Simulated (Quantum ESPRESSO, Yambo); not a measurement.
# Quasiparticle gap of MoSeS (2H monolayer (Janus)) in Yambo, part 2 of 3

Wanted: ground state, empty states, screening and self-energy for MoSeS (2H monolayer (Janus)).

Quantum ESPRESSO 7.5 and Yambo 5.3.0; PBE and many-body steps on it, plane waves. Known limits of the many-body steps: not at the basis limit; no spin-orbit coupling.

So far. Step 2 (Ground state): The gap is indirect, with the least direct gap 0.006 eV higher. Step 3 (Bands along the symmetry lines): The gap is 1.560 eV, as in the run before at this level.

## (4) Empty states on the mesh, 6×6×1 mesh, 90 bands

Level of this step: DFT, PBE, plane waves, norm-conserving pseudopotentials (Quantum ESPRESSO).

The sums over transitions need many empty states on a uniform mesh; this step solves for them.

The input, pw.in:

```
&control
  calculation = 'nscf'
  prefix = 'x'
  outdir = 'o'
  pseudo_dir = 'pseudo'
/
&system
  ibrav = 0
  nat = 3
  ntyp = 3
  ecutwfc = 104.0
  nbnd = 90
  force_symmorphic = .true.
/
&electrons
  conv_thr = 1e-9
  electron_maxstep = 80
  diago_full_acc = .true.
  diago_thr_init = 5e-6
/
ATOMIC_SPECIES
  Mo 95.95 Mo.upf
  S 32.06 S.upf
  Se 78.971 Se.upf
CELL_PARAMETERS angstrom
  3.2520935078 0.0000000001 0.0000000000
  -1.6260467539 2.8163955932 0.0000000000
  0.0000000000 0.0000000000 16.0000000000
ATOMIC_POSITIONS crystal
  Mo 0.3333333333 0.6666666667 0.5036921170
  S 0.6666666667 0.3333333333 0.5991880264
  Se 0.6666666667 0.3333333333 0.3971198566
K_POINTS automatic
  6 6 1 0 0 0
```

Command:

```sh
$ OMP_NUM_THREADS=1 mpirun -n 8 pw.x -nk 4 -in pw.in > pw.out
```

Output:

```text
[banner, memory and clock lines left out]
Program PWSCF v.7.5 starts

     Atomic positions and unit cell read from directory:
     o/x.save/

     Message from routine setup:
     using ibrav=0 with symmetry is DISCOURAGED, use correct ibrav instead

     bravais-lattice index     =            0
     lattice parameter (alat)  =       6.1456  a.u.
     unit-cell volume          =     988.9476 (a.u.)^3
     number of atoms/cell      =            3
     number of atomic types    =            3
     number of electrons       =        44.00
     number of Kohn-Sham states=           90
     kinetic-energy cutoff     =     104.0000  Ry
     charge density cutoff     =     416.0000  Ry
     Exchange-correlation= PBE
                           (   1   4   3   4   0   0   0)

     celldm(1)=   6.145566  celldm(2)=   0.000000  celldm(3)=   0.000000
     celldm(4)=   0.000000  celldm(5)=   0.000000  celldm(6)=   0.000000

     crystal axes: (cart. coord. in units of alat)
               a(1) = (   1.000000   0.000000   0.000000 )
               a(2) = (  -0.500000   0.866025   0.000000 )
               a(3) = (   0.000000   0.000000   4.919908 )

     reciprocal axes: (cart. coord. in units 2 pi/alat)
               b(1) = (  1.000000  0.577350 -0.000000 )
               b(2) = ( -0.000000  1.154701  0.000000 )
               b(3) = (  0.000000 -0.000000  0.203256 )
     Pseudo is Norm-conserving + core correction, Zval = 14.0
     Generated using ONCVPSP code by D. R. Hamann
     Using radial grid of 1640 points,  6 beta functions with:
     Pseudo is Norm-conserving + core correction, Zval =  6.0
     Generated using ONCVPSP code by D. R. Hamann
     Using radial grid of 1146 points,  6 beta functions with:
     Pseudo is Norm-conserving + core correction, Zval = 24.0
     Generated using ONCVPSP code by D. R. Hamann
     Using radial grid of 1214 points,  6 beta functions with:
     Mo               14.00    95.95000     Mo( 1.00)
     S                 6.00    32.06000     S ( 1.00)
     Se               24.00    78.97100     Se( 1.00)

      6 Sym. Ops. (no inversion) found

   Cartesian axes

     site n.     atom                  positions (alat units)
         1        Mo     tau(   1) = (  -0.0000000   0.5773503   2.4781187  )
         2        S      tau(   2) = (   0.5000000   0.2886751   2.9479498  )
         3        Se     tau(   3) = (   0.5000000   0.2886751   1.9537931  )

     number of k points=     7
                       cart. coord. in units 2pi/alat
        k(    1) = (   0.0000000   0.0000000   0.0000000), wk =   0.0555556
        k(    2) = (  -0.0000000   0.1924501   0.0000000), wk =   0.3333333
        k(    3) = (  -0.0000000   0.3849002   0.0000000), wk =   0.3333333
        k(    4) = (   0.0000000  -0.5773503   0.0000000), wk =   0.1666667
        k(    5) = (   0.1666667   0.2886751   0.0000000), wk =   0.3333333
        k(    6) = (   0.1666667   0.4811252   0.0000000), wk =   0.6666667
        k(    7) = (   0.3333333   0.5773503   0.0000000), wk =   0.1111111

     Dense  grid:   141473 G-vectors     FFT dimensions: (  40,  40, 200)

     The potential is recalculated from file :
     o/x.save/charge-density

     Starting wfcs are   27 randomized atomic wfcs +   63 random wfcs

     Band Structure Calculation

     End of band structure calculation

          k = 0.0000 0.0000 0.0000 ( 17583 PWs)   bands (ev):

  -206.5832-146.0844-146.0844-146.0278 -59.6953 -46.2792 -46.2792 -46.2296
   -46.2296 -46.2122 -33.8360 -33.6494 -33.6494 -13.0256 -11.7428  -4.2915
    -1.3014  -1.3014  -0.7309  -0.0411  -0.0411   1.1497   3.9510   3.9510
     4.2748   4.2748   5.7383   6.5017   6.9868   7.8419   9.5346   9.9790
[...]
32.3722  32.6650

          k =-0.0000 0.1925 0.0000 ( 17639 PWs)   bands (ev):

  -206.5832-146.0844-146.0844-146.0278 -59.6883 -46.2792 -46.2779 -46.2300
[...]
33.3032  33.3640

          k =-0.0000 0.3849 0.0000 ( 17715 PWs)   bands (ev):

  -206.5832-146.0844-146.0844-146.0278 -59.6745 -46.2791 -46.2754 -46.2308
[...]
29.1361  29.3498  29.5534  30.2050  30.3670  30.7493  31.1311  31.7632
    31.9213  32.2677  33.1022  33.1455  33.7849  33.8730  33.8992  34.1932
    34.3499  34.9536

          k = 0.0000-0.5774 0.0000 ( 17688 PWs)   bands (ev):

     [... further k-points ...]

     highest occupied, lowest unoccupied level (ev):     1.1497    2.7094

     XML data file, pseudopotentials, collected wavefunctions
```

Elapsed: 16 s, on 8 MPI ranks of Arm Neoverse V2, shared host; peak memory 1.1 GiB.

Numbers from this step:

* gap: 1.560 eV
* k of the valence top: 0, 0, 0
* k of the conduction bottom: 0.3333, 0.3333, 0
* least direct gap: 1.566 eV
* k points computed: 7
* lowest point of the top converged band, above the valence top: 31.52 eV

On this mesh the gap is 1.560 eV.

## (5) Conversion and set-up

This step: Yambo 5.3.0; conversion and set-up on PBE, plane waves, norm-conserving pseudopotentials.

The states are converted to the many-body program's format and the q mesh is built.

Command:

```sh
$ (cd o/x.save; p2y > p2y.log; mv SAVE ../..); yambo > setup.log
```

Output:

```text
 Yambo, version 5.3.0

 [02] CORE Variables Setup
 =========================

  [02.01] Unit cells
  ==================

  Cell kind             :  HCP
  Atoms in the cell     :  Mo  S  Se
  number of Mo atoms    :  1
  number of S  atoms    :  1
  number of Se atoms    :  1

  List of atomic masses
  Mass of Mo    :  95.95000
  Mass of S     :  32.06000
  Mass of Se    :  78.97100

  List of atomic coordinates    : [cc]
  Mo1       : -0.30728E-09   3.5481       15.229      order 1
  S1       :   3.07278   1.77407  18.11682  order 2
  Se1       :   3.07278   1.77407  12.00716  order 3

  Alat factors          :   6.14557   5.32222  30.23562 [a.u.]
  Direct lattice volume :  988.9476 [a.u.]
  Direct lattice vectors:  A[ 1 ]  A[ 2 ]  A[ 3 ]
   A[ 1 ]:   1.0000      0.35506E-10   0.0000      [iru]
    6.1456      0.18897E-09   0.0000      [cc]
   A[ 2 ]: -0.500000  1.000000  0.000000  [iru]
  -3.072783  5.322216  0.000000  [cc]
   A[ 3 ]:  0.000000  0.000000  1.000000  [iru]
    0.00000   0.00000  30.23562  [cc]

  Recip. lattice volume :  0.250822 [a.u.]
  Recip. lattice vectors:  B[ 1 ]  B[ 2 ]  B[ 3 ]
   B[ 1 ]:  1.000000  0.500000  0.000000  [iku]
   1.022393  0.590279 -0.000000  [cc]
   B[ 2 ]: -0.35506E-10   1.0000       0.0000      [iku]
  -0.36301E-10   1.1806       0.0000      [cc]
   B[ 3 ]:  0.000000  0.000000  1.000000  [iku]
   0.000000 -0.000000  0.207807  [cc]

  [02.02] Symmetries
  ==================

  Inversion symmetry    : yes
  Spatial inversion     : no
  Inversion index       :   7
  K-space Time-reversal : yes
  Magnetic symmetries   : no
  Time-reversal derived K-space symmetries:   7  12
  Group table correct   : yes
  Symmetries units      :  [cc]

   [S  1]:   1.0000     -0.17280E-26   0.0000     -0.29032E-17   1.0000       0.0000       0.0000       0.0000       1.0000
   [S  2]: -0.500000  0.866025  0.000000 -0.866025 -0.500000  0.000000  0.000000  0.000000  1.000000
   [S  3]: -0.500000 -0.866025  0.000000  0.866025 -0.500000  0.000000  0.000000  0.000000  1.000000
   [S  4]:  -1.0000     -0.61499E-10   0.0000     -0.16398E-15   1.0000       0.0000       0.0000       0.0000       1.0000
   [S  5]:  0.500000  0.866025  0.000000  0.866025 -0.500000  0.000000  0.000000  0.000000  1.000000
   [S  6]:  0.500000 -0.866025  0.000000 -0.866025 -0.500000  0.000000  0.000000  0.000000  1.000000
   [S* 7]:  -1.0000      0.17280E-26  -0.0000      0.29032E-17  -1.0000      -0.0000      -0.0000      -0.0000      -1.0000
   [S* 8]:  0.500000 -0.866025 -0.000000  0.866025  0.500000 -0.000000 -0.000000 -0.000000 -1.000000
   [S* 9]:  0.500000  0.866025 -0.000000 -0.866025  0.500000 -0.000000 -0.000000 -0.000000 -1.000000
   [S*10]:   1.0000      0.61499E-10  -0.0000      0.16398E-15  -1.0000      -0.0000      -0.0000      -0.0000      -1.0000
   [S*11]: -0.500000 -0.866025 -0.000000 -0.866025  0.500000 -0.000000 -0.000000 -0.000000 -1.000000
[...]
K/Q-points units:
  rlu = crystal or reduced units; cc = cartesian coordinates; iku = interal k-units

  K [1]          [rlu]:  0.000000  0.000000  0.000000
         WF components:  17583
  K [2]          [rlu]:  0.19532E-26  0.16667       0.0000
         WF components:  17639
  K [3]          [rlu]:  0.71375E-26  0.33333       0.0000
         WF components:  17715
  K [4]          [rlu]: -0.91446E-26 -0.50000       0.0000
         WF components:  17688
  K [5]          [rlu]:  0.166667  0.166667  0.000000
         WF components:  17726
  K [6]          [rlu]:  0.166667  0.333333  0.000000
         WF components:  17745
  K [7]          [rlu]:  0.333333  0.333333  0.000000
         WF components:  17754

  [02.05] Energies & Occupations
  ==============================

  [X] === General ===
  [X] Electronic Temperature                        :  0.000000  0.000000 [eV K]
  [X] Bosonic    Temperature                        :  0.000000  0.000000 [eV K]
  [X] Finite Temperature mode                       : no
  [X] El. density                                   :  0.30025E+24 [cm-3]
  [X] Fermi Level                                   :  1.149715 [eV]

  [X] === Gaps and Widths ===
  [X] Conduction Band Min                           :  1.559724 [eV]
  [X] Valence Band Max                              :  0.000000 [eV]
  [X] Filled Bands                                  :  22
  [X] Empty Bands                                   :   23   90
  [X] Direct Gap                                    :  1.565663 [eV]
  [X] Direct Gap localized at k                     :   7
  [X] Indirect Gap                                  :  1.559724 [eV]
  [X] Indirect Gap between kpts                     :   1   7
  [X] Last valence band width                       :  0.883112 [eV]
  [X] 1st conduction band width                     :  1.241595 [eV]

  E @ K [1]:  [eV]
  -207.7329 -147.2341 -147.2341 -147.1775  -60.8450  -47.4289  -47.4289  -47.3793
[...]
occ @ K [1]
[...]
E @ K [2]:  [eV]
[...]
occ @ K [2]
[...]
E @ K [3]:  [eV]
[...]
occ @ K [3]
[...]
E @ K [4]:  [eV]
[...]
occ @ K [4]
[...]
E @ K [5]:  [eV]
[...]
occ @ K [5]
[...]
E @ K [6]:  [eV]
[...]
occ @ K [6]
[...]
E @ K [7]:  [eV]
[...]
occ @ K [7]
[...]
0.000000  0.000000  0.000000  0.000000  0.000000  0.000000  0.000000  0.000000
   0.000000  0.000000  0.000000  0.000000  0.000000  0.000000  0.000000  0.000000

 [03] Transferred momenta grid and indexing
 ==========================================

 IBZ Q-points                                      :   7
 BZ  Q-points                                      :   36

 K/Q-points units:
 rlu = crystal or reduced units; cc = cartesian coordinates; iku = interal k-units

 Q [1]          [rlu]:  0.000000  0.000000  0.000000
 Q [2]          [rlu]: -0.55873E-18  0.16667       0.0000
 Q [3]          [rlu]: -0.11175E-17  0.33333       0.0000
 Q [4]          [rlu]:  0.16762E-17 -0.50000       0.0000
 Q [5]          [rlu]:  0.166667  0.166667  0.000000
 Q [6]          [rlu]:  0.166667  0.333333  0.000000
 Q [7]          [rlu]:  0.333333  0.333333  0.000000

  [03.01] X indexes
  =================

   [03.01.01] Sigma indexes
   ========================

 [06] Game Over & Game summary
```

(Part 2 of 3 ends here.)

[Paths, hosts, dates, memory and timing lines, banners, echoed tables and standing remarks are left out of the program output.]

[Logs are printed without paths, hosts, clocks, repeated set-up lines and the standing remarks that a program may print on its own settings, such as how far it seeks lower states.]

[Runs of the session that timed out or met a known fault of the program may be left out.]

[Hosts, paths, dates, database ids (printed as entryN), source tags and the programs' standing remarks are cut or masked in the printed files.]
